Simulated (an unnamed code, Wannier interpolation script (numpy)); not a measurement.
# 1T SbSI monolayer: topological class of the filled bands

Do the filled bands of 1T SbSI monolayer carry a topological index?

Main program and level: unnamed code; PBE, plane waves, spinors with spin–orbit coupling.

## (1) The starting structure

The cell holds 3 atoms: 1 Sb, 1 S and 1 I. Cell: a = 3.581 Å, b = 3.581 Å, c = 15.980 Å, α = 90.0°, β = 90.0°, γ = 120.0°. own sheet built from covalent radii, 13 A of vacuum; start for a relaxation. Vacuum lies along c.

 

## (2) Coarse relaxation

The built sheet is only a guess, so atoms and in-plane cell are relaxed first, cheaply: no spin–orbit coupling and a coarse mesh. The height of the cell is held.

input.yaml reads:

```yaml
crystal:
  lattice:
    - [3.58092, 0.0, 0.0]
    - [-1.79046, 3.101168, 0.0]
    - [0.0, 0.0, 15.98]
  atoms:
    - { symbol: Sb, position: [0.0, 0.0, 0.51194841] }
    - { symbol: S, position: [0.33333333, 0.66666667, 0.5871337] }
    - { symbol: I, position: [0.66666667, 0.33333333, 0.40091789] }
kpoints:
  mp_grid: { grid: [6, 6, 1] }
scf:
  occupations: { method: fermi_dirac, width: 0.05 }
  max_iter: 100
  lower_state_search: "off"
hamiltonian:
  xc: pbe
  pseudopotentials: { kind: paw, paw: { folder: soft_1 } }
relax:
  adjacent_minimum: "off"
  f_tol: 0.05
  max_steps: 40
  cell: { fix: [c, alpha, beta] }
```

Launch:

```
dft run input.yaml --threads 4 --pin off --max-ram 10240MiB --backend cpu --events-out ev --progress --plain --runs-dir out
```

Numbers of over 12 decimals in the logs are rounded to 6 here.

Log:

```text
Engine: dft, x86_64-unknown-linux-gnu
Pseudopotentials: kind: paw
Pseudopotential: Sb, paw, valence charge 15, recommended cutoff 420 eV (normal), soft_1/Sb.paw
Pseudopotential: S, paw, valence charge 6, recommended cutoff 420 eV (normal), soft_1/S.paw
Pseudopotential: I, paw, valence charge 17, recommended cutoff 420 eV (normal), soft_1/I.paw
Functional definition: PBE
  parameter kappa = 0.804
[...]
F+E_penalty+E_count = -14900.44225621 eV   max|allowed force component| = 1.276e-2 eV/Å   (the final SCF, on the basis selected at the relaxed cell)
  cell:  # Å, volume = 231.1290 Å³
    - [4.086707, 0, 0]
    - [-2.043354, 3.539192, 0]
    - [0, 0, 15.98]
  atoms:
    - { symbol: Sb, position: [0, 0, 0.517370] }
    - { symbol: S, position: [0.333333, 0.666667, 0.599233] }
    - { symbol: I, position: [0.666667, 0.333333, 0.383396] }
[key lines of the parts left out:]
SCF converged after 8 iterations
Free energy (F): -14900.442256 eV
Fermi energy:    -0.101873 eV
P = ⅓ Tr σ = 0.0208 GPa (0.208 kbar)
```

Elapsed: 6.8 s, on 4 threads of Intel Xeon Platinum 8375C at 2.90GHz (Ice Lake), shared host; peak memory 0.57 GiB.

The steps of the relaxation:

```
step  energy less that of the first step (eV)  largest force component (eV/Å)  pressure (GPa)  volume (Å³)
   1                                   0.0000                          5.4931           15.09       177.46
   2                                  -1.7383                          2.7316            8.64       184.61
   3                                  -2.7200                          0.8614            3.24       202.66
   4                                  -2.9773                          0.3000            0.94       221.53
   5                                  -3.0063                          0.0572            0.14       228.23
   6                                  -3.0071                          0.0086            0.00       229.55
  7*                                  -3.0175                          0.0084            0.08       229.55
   8                                  -3.0180                          0.0128            0.02       231.13
  9*                                  -3.0180                          0.0128            0.02       231.13
```

Relaxation steps marked * repeat the geometry before them on a plane-wave basis chosen anew for their cell, so energy and pressure can jump there.

The run keeps the 6 symmetry operations that it works with, so distortions that break them were not tested.

```
cell as run  before  after   change
      a (Å)   3.581  4.087  +14.1 %
      b (Å)   3.581  4.087  +14.1 %
```

The atoms that moved most (Å, along periodic axes as changes of fractional coordinates times the final cell, across vacuum about the mean position):

```
atom     dx     dy      dz  length
  I3  0.000  0.000  -0.280   0.280
  S2  0.000  0.000   0.193   0.193
 Sb1  0.000  0.000   0.087   0.087
```

Final coordinates:

```cif
data_structure
_symmetry_space_group_name_H-M 'P 1'
_symmetry_Int_Tables_number 1
_cell_length_a 4.0867
_cell_length_b 4.0867
_cell_length_c 15.9800
_cell_angle_alpha 90.000
_cell_angle_beta 90.000
_cell_angle_gamma 120.000
_cell_volume 231.13
loop_
_atom_site_label
_atom_site_type_symbol
_atom_site_fract_x
_atom_site_fract_y
_atom_site_fract_z
_atom_site_occupancy
Sb1 Sb 0.00000 0.00000 0.51737 1
S2 S 0.33333 0.66667 0.59923 1
I3 I 0.66667 0.33333 0.38340 1
```

## (3) Relaxation

A finer mesh and a tighter force limit carry the relaxation on; a new start also renews the basis for the changed cell.

input.yaml, the sections that differ from step 2:

```yaml
crystal:
  lattice:
    - [4.0867072226, 0.0, 0.0]
    - [-2.0433536113, 3.5391922726, 0.0]
    - [0.0, 0.0, 15.98]
  atoms:
    - { symbol: Sb, position: [0.0, 0.0, 0.5173700605] }
    - { symbol: S, position: [0.3333333333, 0.6666666667, 0.5992334914] }
    - { symbol: I, position: [0.6666666667, 0.3333333333, 0.3833964481] }
kpoints:
  mp_grid: { grid: [7, 7, 1] }
relax:
  adjacent_minimum: "off"
  f_tol: 0.01
  max_steps: 60
  cell: { fix: [c, alpha, beta] }
# scf, hamiltonian: as in step 2
```

Log:

```text
[...]
Crystal: 3 atoms, lattice volume = 231.129 Å³
Basis set: ecut = 420 eV, 4505 PW (Γ), exchange–correlation on 60×60×216 points (8 copies of the dense FFT grid, shifted against one another)
Bands: 23, of which v1, the nominal top of the filled ones, is band 19 counted from 1 (18 counted from 0)
Symmetry: 6 space group operations
[...]
k-points: 8 of 49 (time reversal used)
[...]
-0.000000      -0.000000       0.009063
  P = ⅓ Tr σ = 0.0086 GPa (0.086 kbar)
--- Relaxed structure (1 steps of the walk, 1 accepted, 1 SCFs on fresh bases) ---
[...]
cell:  # Å, volume = 231.1290 Å³
    - [4.086707, 0.0, 0.0]
    - [-2.043354, 3.539192, 0.0]
    - [0.0, 0.0, 15.98]
  atoms:
    - { symbol: Sb, position: [0.0, 0.0, 0.517370] }
    - { symbol: S, position: [0.333333, 0.666667, 0.599233] }
    - { symbol: I, position: [0.666667, 0.333333, 0.383396] }
[key lines of the parts left out:]
SCF converged after 8 iterations
Free energy (F): -14900.447094 eV
Fermi energy:    -0.094896 eV
```

The job ended after 2 s (4 threads; peak memory 0.55 GiB).

Little changed from the start: no atom moved by 0.005 Å and no cell edge by 0.1 %.

## (4) The state with spin–orbit coupling, the unnamed code

Spin–orbit coupling can change the order of the bands, so the run uses two-component states.

input.yaml reads:

```yaml
crystal:
  lattice:
    - [4.0867072226, 0.0, 0.0]
    - [-2.0433536113, 3.5391922726, 0.0]
    - [0.0, 0.0, 15.98]
  atoms:
    - { symbol: Sb, position: [0.0, 0.0, 0.5173700605] }
    - { symbol: S, position: [0.3333333333, 0.6666666667, 0.5992334914] }
    - { symbol: I, position: [0.6666666667, 0.3333333333, 0.3833964481] }
kpoints:
  mp_grid: { grid: [6, 6, 1] }
  band_path:
    path:
      - [0.0, 0.0, 0.0]
      - [0.5, 0.0, 0.0]
      - [0.3333333333, 0.3333333333, 0.0]
      - [0.0, 0.0, 0.0]
    npoints: 15
scf:
  occupations: { method: fermi_dirac, width: 0.05 }
  n_extra_bands: 8
  max_iter: 120
  lower_state_search: "off"
hamiltonian:
  xc: pbe
  pseudopotentials: { kind: paw_fr, paw: { folder: soft_1 } }
magnetization:
  noncollinear: true
  spin_orbit: true
output:
  write_bands: true
  eigenvalues: true
checkpoint:
  write: ck
```

Log:

```text
[...]
non-collinear run that drives no moment, with spin-orbit: no starting moment large enough to seed its density (crystal.atoms[].spin), no starting occupations that ask for one, no magnetisation constraint and no magnetic field, so the semilocal B_xc is pinned to zero
Crystal: 3 atoms, lattice volume = 231.129 Å³
Basis set: ecut = 420 eV, 4505 PW (Γ)
[...]
k-point 0: bands = [... 34 lower, -1.5419, -1.5419, -1.1453, -1.1453, 0.4921, 0.4921, 1.2909, 1.2909, ... 4 higher]
  k-point 1: bands = [... 34 lower, -1.6007, -1.4796, -0.9699, -0.9134, 0.6337, 0.9267, 1.6367, 1.8211, ... 4 higher]
  k-point 2: bands = [... 34 lower, -1.8275, -1.7542, -1.4500, -1.4055, 1.0642, 1.1384, 2.3246, 2.3677, ... 4 higher]
  k-point 6: bands = [... 34 lower, -2.3312, -2.2946, -1.3477, -1.1243, 2.0857, 2.2893, 2.3866, 2.5952, ... 4 higher]
[key lines of the parts left out:]
SCF converged after 9 iterations
Magnetization: |M| = 0.0000 μB,  M = (+0.0000, +0.0000, +0.0000) μB
Free energy (F): -14905.880515 eV
Fermi energy:    -0.141228 eV
```

Elapsed: 12 s, on 4 threads; peak memory 1.1 GiB.

Numbers from this step:

* Fermi energy: -0.1412 eV
* gap, the smaller of mesh and path: 1.256 eV

The run, held to time reversal, converged; its Fermi energy lies at -0.14 eV on this program's zero.

## (5) Topological invariants

The run restarts from the converged density, follows the filled states over planes of the zone, and reads parities where the symmetry of the state allows it.

input.yaml, the sections that differ from step 4:

```yaml
kpoints:
  mp_grid: { grid: [6, 6, 1] }
checkpoint:
  read: ck
output:
  topological_invariants: true
# crystal, scf, hamiltonian, magnetization: as in step 4
```

Log:

```text
[...]
Crystal: 3 atoms, lattice volume = 231.129 Å³
Basis set: ecut = 420 eV, 4505 PW (Γ)
Bands: 46, of which v1, the nominal top of the filled ones, is band 38 counted from 1 (37 counted from 0)
Symmetry: 6 space group operations + 6 with time reversal
[...]
k-points: 7 of 36 (time reversal used)
[...]
--- Topological invariants of the lowest 38 bands, as many as the electrons (of this functional, at the state reached) ---
  two sampled axes: the sheet's index is ν = 0
  bands 38 and 39 are separated throughout the plane, as estimated from the states at the SCF's k-points
  smallest direct gap kept (no minimum is searched for): 1.5222 eV, known to 1.4e-3 eV, at k = (0.0833, 0.8272, 0.0000) in reciprocal vectors
  plane       ν
  k3 = 0      0
[key lines of the parts left out:]
Converged-ψ floor refinement (derivative, response, wavefunction or occupation consumer): ⟨swp⟩=9.6  Hψ=2542  notcnv=0
SCF converged after 3 iterations
Magnetization: |M| = 0.0000 μB,  M = (+0.0000, +0.0000, +0.0000) μB
Free energy (F): -14905.880515 eV
Fermi energy:    -0.141250 eV
```

It took 11 s on 4 threads; peak memory 1.1 GiB; 39 s of CPU time.

Planes of the zone:

```
normal   place  result
    b3  centre   ν = 0
```

The Z₂ index is 0: no edge states are protected by time reversal.

## (6) Summary of results

```yaml
direct_gap_between_filled_and_empty_bands: open
z_index_of_the_sheet: 0
```

The Z₂ index is 0: no edge states are protected by time reversal.

[Logs and program files are shortened in this print: banners, set-up blocks, solver, clock and traceback lines can be left out without a mark of their own.]

[Logs are printed without paths, hosts, clocks, repeated set-up lines and the standing remarks that a program may print on its own settings, such as how far it seeks lower states.]

[Hosts, paths, dates, database ids (printed as entryN), source tags and the programs' standing remarks are cut or masked in the printed files.]

[Where a cell is said to come from a database of computed structures, the database is the Materials Project.]

[Lattice constants of own cells that a recipe calls measured were typed without a cited source.]
